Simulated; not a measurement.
# Simulated STM of Be(0001)-(√3×√3)R30°-As, fcc site, part 2 of 4

Aim: Tersoff-Hamann images and vacuum spectra of Be(0001)-(√3×√3)R30°-As, fcc site.

Plane-wave DFT, r2SCAN, built-in PAW (the session's first sound run).

So far, work function, upper face (eV): step 2 (relaxation) 5.21.

### Step 3. Band densities for the images

This step: plane-wave DFT, r2SCAN, built-in PAW; Tersoff-Hamann images.

In the Tersoff-Hamann model the current follows the density of the states between the Fermi level and the bias, at the tip's place. That density is a faint tail, so the mesh is dense, empty bands are added and converged tightly, and narrow windows give the spectrum.

input.yaml reads:

```yaml
crystal:
  lattice:
    - [3.9663963493, 0.0, 0.0]
    - [1.9831981747, 3.435, 0.0]
    - [0.0, 0.0, 24.1317495328]
  atoms:
    - { symbol: Be, position: [0.0, 0.3333333333, 0.3522330608] }
    - { symbol: Be, position: [0.3333333333, 0.6666666667, 0.3522330608] }
    - { symbol: Be, position: [0.6666666667, 0.0, 0.3522330608] }
    - { symbol: Be, position: [1.7e-09, 0.0, 0.4265838656] }
    - { symbol: Be, position: [0.3333333333, 0.3333333317, 0.4265838656] }
    - { symbol: Be, position: [0.666666665, 0.6666666683, 0.4265838656] }
    - { symbol: Be, position: [-0.0007611815, 0.3340945148, 0.5016920277] }
    - { symbol: Be, position: [0.3333333333, 0.6659054852, 0.5016920277] }
    - { symbol: Be, position: [0.6674278481, 0.0, 0.5016920277] }
    - { symbol: Be, position: [-0.0050254846, 0.0, 0.5773701995] }
    - { symbol: Be, position: [0.3333333333, 0.338358818, 0.5773701995] }
    - { symbol: Be, position: [0.6716921513, 0.661641182, 0.5773701995] }
    - { symbol: As, position: [0.3333333333, 1.0, 0.6505063731] }
kpoints:
  mp_grid: { grid: [18, 18, 1] }
hamiltonian:
  xc: r2scan
scf:
  occupations: { method: fermi_dirac, width: 0.05 }
  convergence: { dr2_threshold: 1.0e-09 }
  n_extra_bands: 26
efield:
  axis: 3
  dipole_correction: true
  ramp_position: 0.97
  ramp_width: 0.06
output:
  band_densities:
    - { e_range: [-0.3, 0] }
    - { e_range: [-1.0, 0] }
    - { e_range: [-2.0, 0] }
    - { e_range: [0, 0.3] }
    - { e_range: [0, 1.0] }
    - { e_range: [0, 2.0] }
    - { e_range: [-2.0, -1.8] }
    - { e_range: [-1.8, -1.6] }
    - { e_range: [-1.6, -1.4] }
    - { e_range: [-1.4, -1.2] }
    - { e_range: [-1.2, -1.0] }
    - { e_range: [-1.0, -0.8] }
    - { e_range: [-0.8, -0.6] }
    - { e_range: [-0.6, -0.4] }
    - { e_range: [-0.4, -0.2] }
    - { e_range: [-0.2, 0.0] }
    - { e_range: [0.0, 0.2] }
    - { e_range: [0.2, 0.4] }
    - { e_range: [0.4, 0.6] }
    - { e_range: [0.6, 0.8] }
    - { e_range: [0.8, 1.0] }
    - { e_range: [1.0, 1.2] }
    - { e_range: [1.2, 1.4] }
    - { e_range: [1.4, 1.6] }
    - { e_range: [1.6, 1.8] }
    - { e_range: [1.8, 2.0] }
  band_residual_tolerance: 0.0001
  dos: { projected: true, e_range: [-5, 4] }
  write_potential: true
  write_density: true
  volumetric_format: npy
```

On the command line:

```
> dft run input.yaml --threads 4 --pin off --max-ram 6144MiB --backend cpu --events-out ev --progress --plain --runs-dir out
```

Numbers of over 12 decimals in the logs are rounded to 6 here.

The log of the run:

```text
[...]
Crystal: 13 atoms, lattice volume = 328.785 Å³
Basis set: ecut = 500 eV, 8337 PW (Γ), exchange–correlation on 120×120×720 points (64 copies of the dense FFT grid, shifted against one another)
Bands: 46, of which v1, the nominal top of the filled ones, is band 20 counted from 1 (19 counted from 0)
Symmetry: 6 space group operations
[...]
k-points: 37 of 324 (time reversal used)
[...]
SCF iter   1: F=—  HF=-5981.594325 eV  |F-HF|=—  |Δ(HF+E_count)|=         —  Δρ=5.63e-3  dr2=1.27e0  dr2_τ=2.75e-1  ethr=1.77e-3  p=0.072 e·Å  D=3.98e-2 V/Å  ΔV_dip=-0.96 eV  dr2_dipole=4.32e-1  V_vac-E_F(+/−)=4.48/5.44 eV  ⟨swp⟩=10.0  Hψ=12392  notcnv=0  defer=496
[...]
SCF iter  14: F=-5981.575481 eV  HF=-5981.575481 eV  |F-HF|=1.27e-10  |Δ(HF+E_count)|=  1.59e-10  Δρ=4.64e-8  dr2=1.24e-10  dr2_τ=1.45e-13  ethr=1.00e-12  p=0.011 e·Å  D=5.96e-3 V/Å  ΔV_dip=-0.14 eV  dr2_dipole=1.50e-11  V_vac-E_F(+/−)=5.21/5.36 eV  ⟨swp⟩=7.2  Hψ=6626  notcnv=0
SCF 1 converged in 14 iterations: F = -5981.575481 eV  dr2 = 1.24e-10
[...]
SCF converged after 14 iterations
an eigenvalue changed by more than its tolerance at an iteration that met the thresholds in force, so the SCF went on 2 times, its first undamped step at iteration 11: the last check found none over its tolerance
Free energy (F): -5981.575481 eV
[...]
Internal energy: -5981.546056 eV  (E = F + TS)
E sigma→0 (E₀):  -5981.560768 eV
Entropy (-TS):   -0.029425 eV (-2.263 meV/atom)
Fermi energy:    -0.475648 eV
Dipole field:    D = 0.005951 V/Å  (p = 0.010813 e·Å, saw-weighted, corrected)
Work function:   Φ+ = 5.2138 eV   Φ− = 5.3574 eV
[...]
--- Band table (eV; the first three rows and the last of 37) ---
  k-point 0: bands = [... 16 lower, -1.2547, -1.0484, -1.0484, -0.8338, -0.4529, 0.2727, 0.2727, 1.1479, ... 22 higher]
  k-point 1: bands = [... 16 lower, -1.1728, -0.9172, -0.6897, -0.5612, -0.3142, 0.3271, 0.5210, 1.0292, ... 22 higher]
  k-point 2: bands = [... 16 lower, -1.4655, -0.9572, -0.3677, -0.1755, -0.0192, 0.6848, 0.8472, 1.3001, ... 22 higher]
  k-point 36: bands = [... 16 lower, -2.8686, -2.0801, -0.3242, -0.3242, 0.3452, 2.1679, 2.1679, 3.0106, ... 22 higher]
--- Band densities, each state counted as filled ---
  window                                       electrons  max residual (eV)  cut levels
  e_range: [-0.3, 0]                            1.425926             1.3e-6           0
  e_range: [-1, 0]                              3.290123             1.9e-6           0
  e_range: [-2, 0]                              7.567901             1.9e-6           0
  e_range: [0, 0.3]                             0.975309             4.3e-6           0
  e_range: [0, 1]                               2.703704             4.6e-5           0
  e_range: [0, 2]                               3.722222             4.6e-5           0
  e_range: [-2, -1.8]                           1.166667             1.5e-6           0
  e_range: [-1.8, -1.6]                         0.876543             1.6e-6           0
  e_range: [-1.6, -1.4]                         1.148148             1.4e-6           0
  e_range: [-1.4, -1.2]                         0.481481             1.1e-6           0
  e_range: [-1.2, -1]                           0.604938             1.6e-6           0
  e_range: [-1, -0.8]                           0.592593             1.3e-6           0
  e_range: [-0.8, -0.6]                         0.382716             1.9e-6           0
  e_range: [-0.6, -0.4]                         0.549383             1.4e-6           0
  e_range: [-0.4, -0.2]                         0.913580             1.3e-6           0
  e_range: [-0.2, 0]                            0.851852             1.2e-6           0
  e_range: [0, 0.2]                             0.660494             2.8e-6           0
  e_range: [0.2, 0.4]                           0.500000             4.3e-6           0
  e_range: [0.4, 0.6]                           0.555556             4.4e-6           0
  e_range: [0.6, 0.8]                           0.679012             1.6e-5           0
  e_range: [0.8, 1]                             0.308642             4.6e-5           0
  e_range: [1, 1.2]                             0.296296             6.6e-6           0
  e_range: [1.2, 1.4]                           0.185185             5.9e-6           0
  e_range: [1.4, 1.6]                           0.148148             4.6e-5           0
  e_range: [1.6, 1.8]                           0.166667             3.0e-5           0
  e_range: [1.8, 2]                             0.222222             3.0e-5           0
```

Wall time 59 s (4 threads of Arm Neoverse V1, shared host); peak memory 1.7 GiB.

This step gave:

```yaml
energy_at_zero_smearing: -5981.5608 eV
work_function_upper_face: 5.214 eV
work_function_lower_face: 5.357 eV
dipole_along_the_normal: 0.01081 e·Å
decay_constant_at_minus_0p3_v: 1.399 Å⁻¹
decay_constant_at_minus_1_v: 1.400 Å⁻¹
decay_constant_at_minus_2_v: 1.462 Å⁻¹
decay_constant_at_plus_0p3_v: 1.350 Å⁻¹
decay_constant_at_plus_1_v: 1.282 Å⁻¹
decay_constant_at_plus_2_v: 1.152 Å⁻¹
step_between_the_vacuum_levels: -0.1436 eV
```

Tip height over the top atom over a1 and a2. Constant current at the density 2.137e-06 e/Å^3, sample bias +0.3 V.

Ten even steps from '0' (3.467 Å) to '9' (3.522 Å), each cell a mean:
```
899997642100123567888765555567
789998764321123567888765544456
678899876543334577888876543345
456788887765556778999876543223
234577888877777889999876542212
112456778888888899999987542111
001234567778888999999987543210
001123456677788889999887653210
111123345566667777888877654321
222233344555555556666666554432
333344455555444444445555555443
555556666665543322223334455555
666777777776543321111223445556
777888888888765321100112345566
788888999999876532100012245667
888888899999987653210011245677
888877778899998765422112345678
888776666678899886543222345678
998765444456788887654333456788
998865322223567888776544456789
999875321001346788877654556789
999986421000134678887665555678
```
Columns: a1 from 0 to 0.967; rows upwards: a2 from 0 to 0.967.

Tip height over the top atom over a1 and a2. Constant current at the density 4.046e-06 e/Å^3, sample bias -0.3 V.

Ten even steps from '_' (3.42 Å) to '@' (3.57 Å), each cell a mean:
```
++****##%%%%@@@@@@@@@@@@@@@@@@@@%%%%##**++==----::::::::--==
==++****##%%%%@@@@@@@@@@@@@@@@@@%%%%####**++==--::::::::::--
--==++++**##%%%%%%@@@@@@@@@@@@@@%%%%####**++==--::::....::::
::::--==++****##%%%%%%%%@@@@@@@@%%%%####**++==--::::........
....::--==++++**####%%%%%%%%%%%%%%%%####**++====--::..______
____..::----==++++****################****++====--::..______
______....::--====++++********####********++====--::..______
________....::----====++++++++********++++++==----::....____
________......::::------======================----::::....__
..............::::::::--------------------------::::::......
::..::::::::::::::::::::::::::::::::::::::::::::::::::::::::
----------------------::::::..................::::::::::::--
--==================----::::......__________....::::::------
==++++++++++++++++++====----::....____________....::::----==
++++******************++++==--::....____________..::::--====
++****################****++==--::....__________..::----==++
****####%%%%%%%%%%%%%%####**++====--::..________..::----==++
**####%%%%%%%%@@@@@@%%%%%%##****++==--::..........::--====++
**####%%%%@@@@@@@@@@@@@@%%%%####**++==--::::......::--====++
**####%%%%@@@@@@@@@@@@@@@@%%%%####**++==--::::::::::--====++
**####%%%%@@@@@@@@@@@@@@@@@@@@%%####**++==----::::::----==++
++**##%%%%@@@@@@@@@@@@@@@@@@@@%%%%##****++==--::::::::--==++
```
Columns: a1 from 0 to 0.967; rows upwards: a2 from 0 to 0.967.

Tip height over the top atom over a1 and a2. Constant current at the density 9.444e-06 e/Å^3, sample bias -1 V.

Ten even steps from '0' (3.38 Å) to '9' (3.63 Å), each cell a mean:
```
456678899999999887665432222223
345667889999999887765433211122
234566788899999887765543211112
123445677888888887765543211111
112334566777888877765543211000
001123445666777776665543211000
000112234455566666555443211000
000011223344455555544433221000
000001112233334444443332221100
100111111222222333333222221111
111111112222222222222222222111
222222222222111111111111122222
333333333332211100000001112223
444455544443322100000000112233
455566665554432210000000112334
556667776665543321100000112344
566777777776655432110000112345
567788888887766543221101112345
567788999988877654332111122345
567788999999988765443221122344
567788999999998876544322122334
556788999999999877654332222234
```
Columns: a1 from 0 to 0.967; rows upwards: a2 from 0 to 0.967.

Tip height over the top atom over a1 and a2. Constant current at the density 2.552e-05 e/Å^3, sample bias -2 V.

Values in Å, 12 rows by 16 columns, each cell a mean:
```
3.48 3.54 3.59 3.64 3.67 3.68 3.69 3.67 3.64 3.60 3.55 3.48 3.43 3.39 3.38 3.42
3.42 3.48 3.54 3.59 3.63 3.65 3.66 3.66 3.64 3.61 3.56 3.50 3.44 3.39 3.36 3.37
3.36 3.40 3.46 3.51 3.56 3.59 3.61 3.62 3.61 3.59 3.55 3.50 3.45 3.39 3.35 3.34
3.32 3.35 3.39 3.44 3.48 3.52 3.54 3.56 3.56 3.55 3.52 3.49 3.44 3.39 3.35 3.32
3.32 3.33 3.35 3.37 3.41 3.43 3.46 3.48 3.48 3.48 3.47 3.45 3.42 3.39 3.36 3.34
3.37 3.37 3.37 3.37 3.38 3.39 3.40 3.40 3.41 3.41 3.41 3.40 3.39 3.38 3.38 3.37
3.43 3.44 3.44 3.43 3.42 3.41 3.39 3.37 3.36 3.35 3.35 3.35 3.36 3.38 3.40 3.42
3.49 3.51 3.51 3.51 3.50 3.47 3.44 3.40 3.36 3.33 3.32 3.32 3.35 3.38 3.42 3.46
3.53 3.56 3.58 3.59 3.58 3.56 3.52 3.48 3.43 3.37 3.34 3.32 3.34 3.38 3.43 3.48
3.55 3.59 3.62 3.64 3.64 3.62 3.60 3.56 3.50 3.44 3.39 3.35 3.35 3.38 3.44 3.49
3.55 3.60 3.64 3.66 3.68 3.67 3.65 3.62 3.57 3.52 3.45 3.40 3.37 3.38 3.43 3.49
3.52 3.58 3.63 3.66 3.69 3.69 3.68 3.66 3.62 3.57 3.51 3.45 3.40 3.38 3.41 3.46
```
Columns: a1 from 0 to 0.967; rows upwards: a2 from 0 to 0.967.

Density over a1 and a2. Constant height 3.5 Å over the top atom, sample bias -1 V.

Values in units of 1e-5 e/Å³, 12 rows by 16 columns, each cell a mean:
```
0.9 1.0 1.1 1.2 1.3 1.4 1.4 1.3 1.3 1.2 1.0 0.9 0.8 0.8 0.8 0.8
0.8 0.9 1.0 1.1 1.2 1.3 1.3 1.3 1.3 1.2 1.1 1.0 0.9 0.8 0.8 0.8
0.7 0.8 0.9 1.0 1.1 1.1 1.2 1.2 1.2 1.1 1.1 1.0 0.9 0.8 0.7 0.7
0.7 0.7 0.8 0.9 0.9 1.0 1.0 1.1 1.1 1.1 1.0 0.9 0.9 0.8 0.7 0.7
0.7 0.7 0.7 0.8 0.8 0.9 0.9 0.9 0.9 0.9 0.9 0.9 0.8 0.8 0.8 0.7
0.8 0.8 0.8 0.8 0.8 0.8 0.8 0.8 0.8 0.8 0.8 0.8 0.8 0.8 0.8 0.8
0.8 0.9 0.9 0.9 0.8 0.8 0.8 0.8 0.7 0.7 0.7 0.7 0.8 0.8 0.8 0.8
0.9 1.0 1.0 1.0 1.0 0.9 0.9 0.8 0.8 0.7 0.7 0.7 0.7 0.8 0.8 0.9
1.0 1.1 1.1 1.1 1.1 1.1 1.0 0.9 0.8 0.8 0.7 0.7 0.7 0.8 0.8 0.9
1.0 1.1 1.2 1.2 1.2 1.2 1.2 1.1 1.0 0.9 0.8 0.7 0.7 0.8 0.9 0.9
1.0 1.2 1.2 1.3 1.3 1.3 1.3 1.2 1.1 1.0 0.9 0.8 0.8 0.8 0.8 0.9
1.0 1.1 1.2 1.3 1.4 1.4 1.4 1.3 1.2 1.1 1.0 0.9 0.8 0.8 0.8 0.9
```
Columns: a1 from 0 to 0.967; rows upwards: a2 from 0 to 0.967.

Table of local density of states 4 A over the top atom by energy, zero at the Fermi level; values in e/(Å³ eV):

```
energy (eV)  mean over the cell  over As (atom 13)  over Be (atom 10)
      -1.90              6.4e-6             1.3e-5             6.2e-6
      -1.70              3.3e-6             5.9e-6             3.3e-6
      -1.50              3.1e-6             6.1e-6             3.1e-6
      -1.30              2.5e-7             3.0e-7             2.6e-7
      -1.10              4.8e-6             7.3e-6             4.7e-6
      -0.90              3.2e-6             5.0e-6             3.1e-6
      -0.70              1.6e-6             2.6e-6             1.6e-6
      -0.50              8.4e-7             1.0e-6             8.6e-7
      -0.30              2.8e-6             3.7e-6             2.8e-6
      -0.10              3.2e-6             3.4e-6             3.3e-6
       0.10              2.2e-6             1.9e-6             2.3e-6
       0.30              2.9e-6             4.4e-6             2.9e-6
       0.50              9.3e-6             1.1e-5             9.3e-6
       0.70              1.2e-5             1.5e-5             1.2e-5
       0.90              5.4e-6             4.6e-6             5.4e-6
       1.10              5.8e-6             4.5e-6             5.9e-6
       1.30              5.8e-6             5.1e-6             5.8e-6
       1.50              6.2e-6             6.2e-6             6.2e-6
       1.70              2.6e-6             2.7e-6             2.6e-6
       1.90              9.3e-6             1.1e-5             9.3e-6
```

States from 0 to 2 eV. Table of planar mean of the window's density by height over the top atom:

| height over the top atom (Å) | planar mean of the window's density (e/Å³) |
| --- | --- |
| 1.50 | 0.00437 |
| 1.75 | 0.00245 |
| 2.00 | 0.00136 |
| 2.25 | 7.5e-4 |
| 2.50 | 4.1e-4 |
| 2.75 | 2.3e-4 |
| 3.00 | 1.3e-4 |
| 3.25 | 7.1e-5 |
| 3.50 | 3.9e-5 |
| 3.75 | 2.2e-5 |
| 4.00 | 1.2e-5 |
| 4.25 | 6.9e-6 |
| 4.50 | 3.9e-6 |
| 4.75 | 2.2e-6 |
| 5.00 | 1.3e-6 |
| 5.25 | 7.3e-7 |
| 5.50 | 4.2e-7 |
| 5.75 | 2.4e-7 |
| 6.00 | 1.4e-7 |
| 6.25 | 8.4e-8 |
| 6.50 | 4.9e-8 |
| 6.75 | 2.9e-8 |

Projected DOS per atom over height of the atomic layer and energy from the Fermi level. Layers: Be3 Be3 Be3 Be3 As from below.

Ten even steps from '_' (0.00 states/eV) to '@' (1.52 states/eV), each cell a mean:
```
________..
________..
..______..
______..--
________..
________..
__________
________::
________--
________##
________##
________--
________--
..______**
..______**
________::
..______@@
..______##
________==
________::
..____..::
________..
```
Columns: height of the atomic layer (Å) from 8.5 to 15.7; rows upwards: energy from the Fermi level (eV) from -4.97 to 3.92.

Band density in the ca plane at fractional y = 0.000, with atoms of Be and As within 0.2 Å of it.

Values in units of 1e-2 Å⁻³, 6 rows by 16 columns, each cell a mean:
```
0.7 1.6 0.9 1.0 0.8 0.9 0.6 1.1 1.3 0.7 0.1 0.0 0.0 0.0 0.0 0.0
0.7 1.3 1.0 1.3 0.8 0.6 1.1 0.7 0.7 0.7 0.1 0.0 0.0 0.0 0.0 0.0
0.4 0.8 0.9 1.0 0.7 0.7 1.2 0.6 2.7 2.8 0.3 0.0 0.0 0.0 0.0 0.0
0.2 0.5 0.4 0.3 0.3 0.5 0.8 0.4 1.4 1.0 0.3 0.0 0.0 0.0 0.0 0.0
0.2 0.6 0.5 0.4 0.4 0.6 0.8 0.7 2.9 2.1 0.3 0.0 0.0 0.0 0.0 0.0
0.5 1.2 0.8 0.6 0.9 0.9 0.7 1.3 4.2 2.7 0.3 0.0 0.0 0.0 0.0 0.0
```
Columns run along c (16.0 Å, from fractional 0.28 to 0.95 of the cell), rows up along a (4.0 Å). Atoms in or near the plane, at fractional coordinates: Be at (0.35, 0.67), Be at (0.43, 0.00), Be at (0.50, 0.67), Be at (0.58, 0.99), As at (0.65, 0.33).

Band density in the ca plane at fractional y = 0.000, with atoms of Be and As within 0.2 Å of it.

Values in units of 1e-2 Å⁻³, 6 rows by 16 columns, each cell a mean:
```
1.7 4.3 2.9 2.6 2.0 1.9 1.6 2.0 2.6 1.3 0.2 0.0 0.0 0.0 0.0 0.0
1.7 3.3 2.6 3.5 2.4 1.3 2.1 1.2 1.5 1.4 0.3 0.0 0.0 0.0 0.0 0.0
1.2 2.5 2.5 2.8 2.1 1.5 2.2 1.2 5.5 5.5 0.7 0.0 0.0 0.0 0.0 0.0
0.8 2.1 1.5 1.1 1.0 1.0 1.5 1.1 3.1 2.4 0.9 0.0 0.0 0.0 0.0 0.0
0.9 2.4 1.8 1.3 1.2 1.2 1.6 1.7 6.0 4.5 0.9 0.0 0.0 0.0 0.0 0.0
1.3 3.6 2.9 1.7 2.1 2.0 1.8 2.7 8.2 5.2 0.6 0.0 0.0 0.0 0.0 0.0
```
Columns run along c (16.0 Å, from fractional 0.28 to 0.95 of the cell), rows up along a (4.0 Å). Atoms in or near the plane, at fractional coordinates: Be at (0.35, 0.67), Be at (0.43, 0.00), Be at (0.50, 0.67), Be at (0.58, 0.99), As at (0.65, 0.33).

Band density in the ca plane at fractional y = 0.000, with atoms of Be and As within 0.2 Å of it.

Values in Å⁻³, 6 rows by 16 columns, each cell a mean:
```
0.03 0.10 0.08 0.06 0.05 0.05 0.05 0.04 0.04 0.02 0.00 0.00 0.00 0.00 0.00 0.00
0.03 0.07 0.06 0.08 0.07 0.04 0.05 0.03 0.03 0.03 0.01 0.00 0.00 0.00 0.00 0.00
0.03 0.08 0.06 0.08 0.06 0.04 0.05 0.04 0.11 0.11 0.02 0.00 0.00 0.00 0.00 0.00
0.03 0.09 0.04 0.04 0.03 0.03 0.03 0.04 0.08 0.08 0.04 0.00 0.00 0.00 0.00 0.00
0.03 0.09 0.05 0.05 0.03 0.04 0.04 0.05 0.11 0.11 0.04 0.00 0.00 0.00 0.00 0.00
0.03 0.10 0.08 0.05 0.05 0.06 0.05 0.06 0.13 0.09 0.02 0.00 0.00 0.00 0.00 0.00
```
Columns run along c (16.0 Å, from fractional 0.28 to 0.95 of the cell), rows up along a (4.0 Å). Atoms in or near the plane, at fractional coordinates: Be at (0.35, 0.67), Be at (0.43, 0.00), Be at (0.50, 0.67), Be at (0.58, 0.99), As at (0.65, 0.33).

By hand: a state at energy E under a flat barrier decays with κ = 0.512 √(barrier in eV) Å⁻¹. For the window at +0.3 V the mean barrier is 5.21 − (+0.15) = 5.06 eV, so κ = 1.15 Å⁻¹ for states at the zone centre; the fit gives 1.35 Å⁻¹. It is larger, as for states with momentum along the surface, which decay faster.

Over the biases and setpoints the corrugation runs from 0.056 to 0.38 Å.

(Part 2 of 4 ends here.)

[Logs are printed without paths, hosts, clocks, repeated set-up lines and the standing remarks that a program may print on its own settings, such as how far it seeks lower states.]

[Hosts, paths, dates, database ids (printed as entryN), source tags and the programs' standing remarks are cut or masked in the printed files.]
